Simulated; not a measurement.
**What other settings do to the phonons of LiCl(001) slab, 2 layers**

Wanted: the effect of changed and faulty phonon settings on LiCl(001) slab, 2 layers.

Program: an electronic-structure code. Level of theory: DFT LDA, scalar-relativistic, plane waves, PAW; PAW set soft_1. Results are calculated unless marked as measured.

**1. The structure**

The cell holds 4 atoms: 2 Cl and 2 Li. Cell: a = 3.410 Å, b = 3.410 Å, c = 28.940 Å, α = 90.0°, β = 90.0°, γ = 90.0°. Vacuum lies along c.

**2. Modes at Γ**

The cell comes from relaxations at this level that are not shown. The zone centre comes first: it holds the modes that light can see, as far as symmetry allows. The response to a homogeneous field gives the Born charges and the dielectric tensor.

The input, input.yaml:

```yaml
crystal:
  lattice:
    - [2.4113272058, 2.4113272058, 0.0]
    - [-2.4113272058, 2.4113272058, 0.0]
    - [0.0, 0.0, 28.94003068]
  atoms:
    - { symbol: Cl, position: [0.5, 0.5, 0.2230463479] }
    - { symbol: Cl, position: [0.0, 0.0, 0.3149627569] }
    - { symbol: Li, position: [0.0, 0.0, 0.2319956237] }
    - { symbol: Li, position: [0.5, 0.5, 0.3060134811] }
  periodic: [true, true, false]
kpoints:
  mp_grid: { grid: [8, 8, 1] }
hamiltonian:
  xc: lda
  pseudopotentials: { kind: paw, paw: { folder: soft_1 }, xc_functional: pbe }
scf:
  occupations: { method: fixed }
output:
  eigenvalues: true
phonons:
  method: dfpt
  dielectric: true
```

Launch:

```sh
$ dft run input.yaml --threads 8 --pin off --max-ram 16384MiB --backend cpu --events-out ev --progress --plain --runs-dir out
```

Numbers of over 12 decimals in the logs are rounded to 6 here.

What it wrote:

```text
Warning: phonons.dielectric: true without phonons.rigid_motions: the static dielectric tensor ε⁰ will be withheld (ε∞, Z* and the rows of modes are given); for a crystal or a slab, whose only rigid motions are the translations, set phonons.rigid_motions: translations
Warning: crystal.symmetry: narrowed to the stabiliser of the run's FFT grids — unitary ops 16 → 8. A phonons.method: dfpt run fills in the rows of the dynamical matrix that it does not solve by its symmetry operations, which is exact only for operations that map its FFT grids onto themselves: filled in by any other, the frequencies could depend on the order in which like atoms are typed, or, by more than the grids' own error, on where the crystal sits among the grids' points. Excluded: 8 operations. The run can therefore solve more perturbations, solve them on more k-points, or both, and cost more. [rest of the remark cut]
Engine: dft, aarch64-unknown-linux-gnu
Pseudopotentials: kind: paw
Pseudopotential: Cl, paw, valence charge 7, recommended cutoff 420 eV (normal), soft_1/Cl.paw
Pseudopotential: Li, paw, valence charge 3, recommended cutoff 420 eV (normal), soft_1/Li.paw
Functional definition: SPW92
  exchange = slater_x
  correlation = pw_c
Crystal: 4 atoms, lattice volume = 336.544 Å³
Basis set: ecut = 420 eV, 6581 PW (Γ), exchange–correlation on 48×48×400 points (8 copies of the dense FFT grid, shifted against one another)
Bands: 14, of which v1, the nominal top of the filled ones, is band 10 counted from 1 (9 counted from 0)
Symmetry: 16 space group operations
k-points: 21 of 64 (irreducible under 2 space group operations, time reversal used)
Non-local potential: Cl, projectors of the file, l = 0: 2, l = 1: 2, l = 2: 1
Non-local potential: Li, projectors of the file, l = 0: 3, l = 1: 2, l = 2: 1
PAW form: soft (Blöchl's): semilocal exchange-correlation on the pseudo side does not see the compensation charge
PAW frozen core: Cl, regenerated for the run's functional, and the local potential with it (the file was generated under x = pbe(κ = 0.804, μ = 0.219515), c = pbe(β = 0.066725))
PAW one-centre angular grid: Cl, 110 points (default); XC on 64 Gauss nodes
PAW one-centre angular grid: Li, 110 points (default); XC on 64 Gauss nodes
Initial density: superposition of atomic densities (neutral atoms: chi_scale 0, normalization atom)
Initial wavefunctions: pseudopotential atomic-orbital guess
Functional: x = slater, c = lda
SCF iter   1: F=—  HF=-2499.135835 eV  |F-HF|=—  |Δ(HF+E_count)|=         —  Δρ=1.13e-2  dr2=1.41e0  ethr=3.10e-3  ⟨swp⟩=9.0  Hψ=2099  notcnv=0  defer=42
preconditioner: auto → none  [insulator: Δε(μ)=7.100 eV  Ē_g=13.095 eV  n_scr=14 (ndim 8)  ℏωp=8.1 eV  f_vac=0.735  ε∞_Penn≈1.4]
SCF iter   2: F=—  HF=-2498.649223 eV  |F-HF|=—  |Δ(HF+E_count)|=   4.87e-1  Δρ=5.10e-3  dr2=1.26e-1  ethr=3.10e-3  ⟨swp⟩=5.6  Hψ=968  notcnv=0  defer=39
SCF iter   3: F=—  HF=-2498.622765 eV  |F-HF|=—  |Δ(HF+E_count)|=   2.65e-2  Δρ=2.03e-3  dr2=1.77e-2  ethr=6.28e-4  ⟨swp⟩=3.6  Hψ=588  notcnv=0  defer=42
SCF iter   4: F=—  HF=-2498.624362 eV  |F-HF|=—  |Δ(HF+E_count)|=   1.60e-3  Δρ=6.80e-4  dr2=3.45e-3  ethr=8.87e-5  ⟨swp⟩=3.2  Hψ=579  notcnv=0  defer=42
SCF iter   5: F=—  HF=-2498.624263 eV  |F-HF|=—  |Δ(HF+E_count)|=   9.86e-5  Δρ=1.43e-4  dr2=8.65e-5  ethr=1.72e-5  ⟨swp⟩=3.9  Hψ=678  notcnv=0  defer=42
SCF iter   6: F=—  HF=-2498.624317 eV  |F-HF|=—  |Δ(HF+E_count)|=   5.41e-5  Δρ=2.34e-5  dr2=2.79e-6  ethr=4.33e-7  ⟨swp⟩=3.2  Hψ=662  notcnv=0  defer=42
SCF iter   7: F=—  HF=-2498.624318 eV  |F-HF|=—  |Δ(HF+E_count)|=   1.01e-6  Δρ=2.03e-6  dr2=5.74e-8  ethr=1.40e-8  ⟨swp⟩=3.3  Hψ=624  notcnv=0  defer=42
SCF iter   8: F=—  HF=-2498.624296 eV  |F-HF|=—  |Δ(HF+E_count)|=   2.21e-5  Δρ=5.37e-7  dr2=1.15e-9  ethr=2.87e-10  ⟨swp⟩=3.1  Hψ=574  notcnv=0  defer=42
SCF iter   9: F=—  HF=-2498.624296 eV  |F-HF|=—  |Δ(HF+E_count)|=  2.60e-10  Δρ=1.86e-7  dr2=1.01e-10  ethr=1.00e-12  ⟨swp⟩=23.7  Hψ=3825  notcnv=0
SCF iter  10: F=-2498.624296 eV  HF=-2498.624296 eV  |F-HF|=2.09e-11  |Δ(HF+E_count)|=  2.00e-11  Δρ=5.24e-8  dr2=8.91e-12  ethr=1.00e-12  ⟨swp⟩=7.3  Hψ=1482  notcnv=0
SCF 1 converged in 10 iterations: F = -2498.624296 eV  dr2 = 8.91e-12
  greatest PAW one-centre occupation: 1.000 electrons in one spin orbital (limit 2), on the Li atom at site 3 (counted from 0), in its partial waves of l = 0
DFPT response loops at Γ: preconditioner auto → none (the input reference at scf.mixing.eps_inf says where Resta's filter doesn't serve); β = 0.50; Broyden in place of MSR1
SCF converged after 10 iterations
Free energy (F): -2498.624296 eV
Harris-Foulkes:  -2498.624296 eV  (|F-HF|=2.09e-11)
Internal energy: -2498.624296 eV  (E = F + TS)
E sigma→0 (E₀):  -2498.624296 eV
Fermi energy:    -7.255842 eV
--- Per-component energies (eV) ---
  E_band       = -382.693719
  E_kinetic    = 340.761913
  E_local      = -18352.000471  (includes V_loc(G=0)·N_el)
  E_nonlocal   = 27.220365
  E_hartree    = 8949.935849
  E_xc         = -231.922361
  E_vxc        = -257.355683  (∫ρ·V_xc dr)
  E_paw        = -1293.574138  (= ΣΔE_a)
  E_vpaw       = -41.192288  (= ΣTr[D̂ρ^β])
  E_aug_tail   = 0.000759  (compensation charges beyond the density's cutoff)
  E_ewald      = 8060.572804
  E_core_change = 0.380984  (= ΣΔE_core)
  E_smearing   = -0.000000  (= −TS)
  E_closure    = 0.000000  (closes the sum)
  Σ components = -2498.624296   (vs F -2498.624296, Δ=0.00e0)
--- Band table (eV; the first three rows and the last of 21) ---
  k-point 0: bands = [... 6 lower, -8.0585, -7.9635, -7.4651, -7.4651, -1.3048 (-1.3048°), -0.7701 (-0.7706°), 0.3014, 0.4416]
  k-point 1: bands = [... 6 lower, -7.9806, -7.8548, -7.7955, -7.4220, -1.0213 (-1.0213°), -0.6867 (-0.6870°), 0.5156, 0.5963]
  k-point 2: bands = [... 6 lower, -8.5739, -7.7726, -7.7632, -7.3238, -0.6050 (-0.6050°), -0.3567 (-0.3568°), 0.9476, 1.0226]
  k-point 20: bands = [... 6 lower, -9.3327, -9.3327, -8.0600, -8.0600, 0.6424, 0.6424, 1.2435, 1.2435]
  ° read free of the cell's end (the report's vacuum.weakly_bound_levels)
--- Phonons (Γ-DFPT): 8 representative perturbations + reference, on 21 of 64 k-points (Σ response iterations 32) ---
  ASR residual: 4.948e-5 → 0.000e0 eV/Å²; symmetrization residual: 2.271e-6 eV/Å²
  The last average, over the group as it would stand without the narrowing to the FFT grids, took up to 1.113e-7 eV/Å² of the zone centre's force constants
  ASR residual per site (eV/Å²): 4.95e-5 4.90e-5 2.05e-5 2.06e-5
  Γ frequencies (cm⁻¹): 0.00 0.00 0.00 106.48 106.48 168.59 275.03 275.03 280.17 284.67 284.67 377.39
  ε∞ (high-frequency dielectric tensor):
        1.394062    -0.000000     0.000000
       -0.000000     1.394062     0.000000
        0.000000     0.000000     1.131722
  α∞ (the layer's polarisability for a field applied outside it; Å, Gaussian; ε∞ is over the cell's 28.940 Å):
        0.907516    -0.000000     0.000000
       -0.000000     0.907516     0.000000
        0.000000     0.000000     0.303353
  ε⁰ (static dielectric tensor): not given — the deck does not say what the cell's rigid motions are, and on a molecule in a box or a wire the rigid rotations would enter the sum over the modes at Γ. For a crystal or a slab, whose only rigid motions are the translations, set phonons.rigid_motions: translations.
  Born effective charges Z* (e; rows j = field, columns β = displacement):
    site 0:
        -1.19501    0.00000    0.00000
         0.00000   -1.19501    0.00000
         0.00000    0.00000   -0.31466
    site 1:
        -1.19501    0.00000    0.00000
         0.00000   -1.19501    0.00000
         0.00000    0.00000   -0.31466
    site 2:
         1.19501   -0.00000    0.00000
        -0.00000    1.19501    0.00000
         0.00000    0.00000    0.31466
    site 3:
         1.19501   -0.00000    0.00000
        -0.00000    1.19501    0.00000
         0.00000    0.00000    0.31466
  Z* charge neutrality: 5.069e-5 e pre-enforcement
  k-mesh period / interband length: 27.3 Å / 1.32 Å = 20.63 at k = (0.0000, -0.5000, 0.0000), direct gap 7.055 eV — 14 or more, which is no proof of convergence; an axis of the mesh has one division: compare the results on two meshes, or along an axis of vacuum in a longer cell
  optical modes at Γ without the LO–TO term, one row a degenerate level:
      ω (cm⁻¹)  modes    IR ((D/Å)²/amu)
        106.48      2             0.0000
        168.59      1             0.0000
        275.03      2            22.7065
        280.17      1             0.0000
        284.67      2             0.0000
        377.39      1             0.7871
```

Wall time 15 s (8 threads of Arm Neoverse V1, shared host); peak memory 0.89 GiB; 1.7 min of CPU time.

This step gave:

| Item | Value |
| --- | --- |
| gap on the k-mesh | 5.951 eV |
| sum-rule residual before enforcement | 4.95e-5 eV/Å² |
| miss of the charge sum rule | 5.07e-5 e |
| point group | 4/mmm |
| area per atom | 2.907 Å² |
| highest optical mode at the zone centre (no LO-TO term) | 377.4 cm⁻¹ |
| lowest optical zone-centre mode | 106.5 cm⁻¹ |
| largest Born charge (third of the trace) | -0.9016 e |

Without the LO-TO term. Patterns of degenerate modes are one choice out of their space. The modes at Γ (shares of kinetic energy by element, %):

| mode | frequency (cm⁻¹) | symmetry | Cl % | Li % |
| --- | --- | --- | --- | --- |
| 1 | 0.0 | acoustic | 84 | 16 |
| 2 | 0.0 | acoustic | 84 | 16 |
| 3 | 0.0 | acoustic | 84 | 16 |
| 4 | 106.5 | Eg | 87 | 13 |
| 5 | 106.5 | Eg | 87 | 13 |
| 6 | 168.6 | A1g | 99 | 1 |
| 7 | 275.0 | Eu | 16 | 84 |
| 8 | 275.0 | Eu | 16 | 84 |
| 9 | 280.2 | A1g | 1 | 99 |
| 10 | 284.7 | Eg | 13 | 87 |
| 11 | 284.7 | Eg | 13 | 87 |
| 12 | 377.4 | A2u | 16 | 84 |

Displacements in mode 5 (106.5 cm⁻¹), the largest set to 1:
```
Cl1  0.00 -1.00  0.00
Cl2  0.00  1.00  0.00
Li3  0.00 -0.87  0.00
Li4  0.00  0.87  0.00
```

Displacements in mode 6 (168.6 cm⁻¹), the largest set to 1:
```
Cl1  0.00  0.00  1.00
Cl2  0.00  0.00 -1.00
Li3  0.00  0.00 -0.18
Li4  0.00  0.00  0.18
```

Before it was imposed, the acoustic sum rule was missed by 4.9e-5 eV/Å² and the charge sum rule by 5.1e-5 e. Small misses are needed for a sound result but don't prove that mesh and cutoff are converged. The lowest optical mode is real, 106 cm⁻¹.

**3. Phonons on a q mesh**

Stability and thermal properties need the whole zone. Linear response on a 4×4×1 q mesh gives force constants as far as a supercell of that size would.

Changes to input.yaml since step 2:

```diff
@@ -22,2 +22,7 @@
   method: dfpt
-  dielectric: true
+  dielectric: false
+  qmesh: [4, 4, 1]
+  temperatures: { t_max: 1000, t_step: 50 }
+  qpath:
+    path: [[0.0, 0.0, 0.0], [0.0, 0.5, 0.0], [0.5, 0.5, 0.0], [0.0, 0.0, 0.0]]
+    npoints: 10
```

What it wrote:

```text
[...]
Crystal: 4 atoms, lattice volume = 336.544 Å³
Basis set: ecut = 420 eV, 6581 PW (Γ), exchange–correlation on 48×48×400 points (8 copies of the dense FFT grid, shifted against one another)
Bands: 14, of which v1, the nominal top of the filled ones, is band 10 counted from 1 (9 counted from 0)
Symmetry: 16 space group operations
k-points: 15 of 64 (irreducible under 8 space group operations)
[...]
SCF iter   1: F=—  HF=-2499.135816 eV  |F-HF|=—  |Δ(HF+E_count)|=         —  Δρ=1.13e-2  dr2=1.41e0  ethr=3.10e-3  ⟨swp⟩=8.7  Hψ=1533  notcnv=0  defer=31
[...]
SCF iter  10: F=-2498.624296 eV  HF=-2498.624296 eV  |F-HF|=2.73e-12  |Δ(HF+E_count)|=  1.64e-11  Δρ=1.53e-8  dr2=7.08e-13  ethr=1.00e-12  ⟨swp⟩=21.5  Hψ=2412  notcnv=0
SCF 1 converged in 10 iterations: F = -2498.624296 eV  dr2 = 7.08e-13
[...]
NSCF: frozen V_eff on 15 k-points
[...]
DFPT response loops at q = (0, 0, 0) (fractional): preconditioner auto → none (the input reference at scf.mixing.eps_inf says where Resta's filter doesn't serve); β = 0.50; Broyden in place of MSR1
[...]
SCF converged after 10 iterations
Free energy (F): -2498.624296 eV
[...]
Internal energy: -2498.624296 eV  (E = F + TS)
E sigma→0 (E₀):  -2498.624296 eV
Fermi energy:    -7.255844 eV
[...]
--- Band table (eV; the first three rows and the last of 15) ---
  k-point 0: bands = [... 6 lower, -8.0585, -7.9635, -7.4651, -7.4651, -1.3048 (-1.3048°), -0.7701 (-0.7706°), 0.3014, 0.4416]
  k-point 1: bands = [... 6 lower, -7.9806, -7.8548, -7.7955, -7.4220, -1.0213 (-1.0213°), -0.6867 (-0.6870°), 0.5156, 0.5963]
  k-point 2: bands = [... 6 lower, -8.5739, -7.7726, -7.7632, -7.3238, -0.6050 (-0.6050°), -0.3567 (-0.3568°), 0.9476, 1.0226]
  k-point 14: bands = [... 6 lower, -9.3327, -9.3327, -8.0600, -8.0600, 0.6424, 0.6424, 1.2435, 1.2435]
  ° read free of the cell's end (the report's vacuum.weakly_bound_levels)
--- Phonons (Γ-DFPT): 8 representative perturbations + reference (Σ response iterations 32) ---
  ASR residual: 7.804e-6 → 0.000e0 eV/Å²; symmetrization residual: 2.306e-6 eV/Å²
[...]
ASR residual per site (eV/Å²): 7.80e-6 6.93e-6 7.63e-6 7.59e-6
[...]
--- Phonons (arbitrary-q DFPT): 6 irreducible q on the 4×4×1 mesh ---
  q = [0.0000, 0.0000, 0.0000] (star 1, of the zone-centre solve; hermiticity 1.36e-6, symmetrization 3.06e-13, taken by the last average 3.85e-8): -0.00 -0.00 0.00 106.48 106.48 168.59 275.03 275.03 280.17 284.67 284.67 377.39
  q = [0.0000, 0.2500, 0.0000] (star 4, 8 solved perturbations in 416 linear systems a pass and spin channel, the states on 64 of 64 k-point pairs; hermiticity 2.43e-7, symmetrization 7.72e-10, taken by the last average 1.20e-7): 51.42 76.59 119.97 132.98 164.93 176.89 261.18 269.64 270.90 277.20 395.84 422.03
[...]
q = [0.2500, 0.2500, 0.0000] (star 4, 12 solved perturbations on 36 of 64 k-point pairs; hermiticity 2.24e-7, symmetrization 4.20e-10, taken by the last average 9.23e-8): 66.33 116.01 136.59 162.87 180.83 184.22 251.90 260.76 284.85 299.66 357.00 370.94
[...]
sum rule: each row above includes the acoustic sum rule's correction from the zone centre's row sums; it moved no ω² by more than (0.55 cm⁻¹)²
  mesh force constants: q→R imaginary residual 1.29e-18; ASR residual 7.804e-6 → 0.000e0 eV/Å²; symmetrization residual 8.882e-16 eV/Å²
  interpolated dispersion: 31 rows × 12 modes
  density of states and harmonic sums: on the 20×20×1 q-mesh, interpolated from the force constants of a 4×4×1 supercell (no non-analytic term)
  largest difference from the sums on the solved wave vectors: F 5.54e-2 eV, S 7.09e-5 and C_V 1.55e-5 eV/K
  zero-point energy: 0.164550 eV/cell   skipped modes (ω ≤ 0): 3   left out of the sums: 6.25e-4 of the cell's modes: C_V's classical limit lies that fraction below 3 k_B per atom; for a crystal, a wire or a layer, F and S can be off by more, and a phonons.interpolated_qmesh denser along its periods is the remedy for the sampling
```

The job ended after 1.7 min (8 threads; peak memory 1.2 GiB; 13 min of CPU time).

This step gave:

- sum-rule residual before enforcement: 7.80e-6 eV/Å²
- lowest frequency on the path: 0 cm⁻¹
- highest frequency on the path or at a solved wavevector: 443.8 cm⁻¹
- mean frequency: 221.3 cm⁻¹
- lowest mode on the q mesh (acoustic modes at Γ apart): 51.42 cm⁻¹
- zero-point energy per atom: 41.14 meV
- heat capacity at 300 K: 22.4 J/(mol atoms K)
- vibrational entropy at 300 K: 28.05 J/(mol atoms K)
- edges of the widest gap between branches, on path and mesh: 215.7, 247.2 cm⁻¹

Frequencies (cm⁻¹) solved at each irreducible wavevector; negative means imaginary. Frequencies by wavevector, by row:

| q in reciprocal lattice units | star | mode 1 | mode 2 | mode 3 | mode 4 | mode 10 | mode 11 | mode 12 |
| --- | --- | --- | --- | --- | --- | --- | --- | --- |
| 0 0 0 | 1 | 0 | 0 | 0 | 106.5 | 284.7 | 284.7 | 377.4 |
| 0 0.25 0 | 4 | 51.4 | 76.6 | 120 | 133 | 277.2 | 395.8 | 422 |
| 0 -0.5 0 | 2 | 110.4 | 110.4 | 121.1 | 121.1 | 268.2 | 422.8 | 422.8 |
| 0.25 0.25 0 | 4 | 66.3 | 116 | 136.6 | 162.9 | 299.7 | 357 | 370.9 |
| 0.25 -0.5 0 | 4 | 104.8 | 104.8 | 158.7 | 158.7 | 288.1 | 353.1 | 353.1 |
| -0.5 -0.5 0 | 1 | 102.1 | 102.1 | 149.6 | 149.6 | 292.3 | 311.2 | 311.2 |

Symmetry leaves 6 wavevectors to solve. The lowest mode among them, the acoustic zeros apart, lies at q = (0, 0.25, 0) and is real, 51.4 cm⁻¹.

[end of part 1 of 2]

[Logs are printed without paths, hosts, clocks, repeated set-up lines and the standing remarks that a program may print on its own settings, such as how far it seeks lower states.]

[Hosts, paths, dates, database ids (printed as entryN), source tags and the programs' standing remarks are cut or masked in the printed files.]
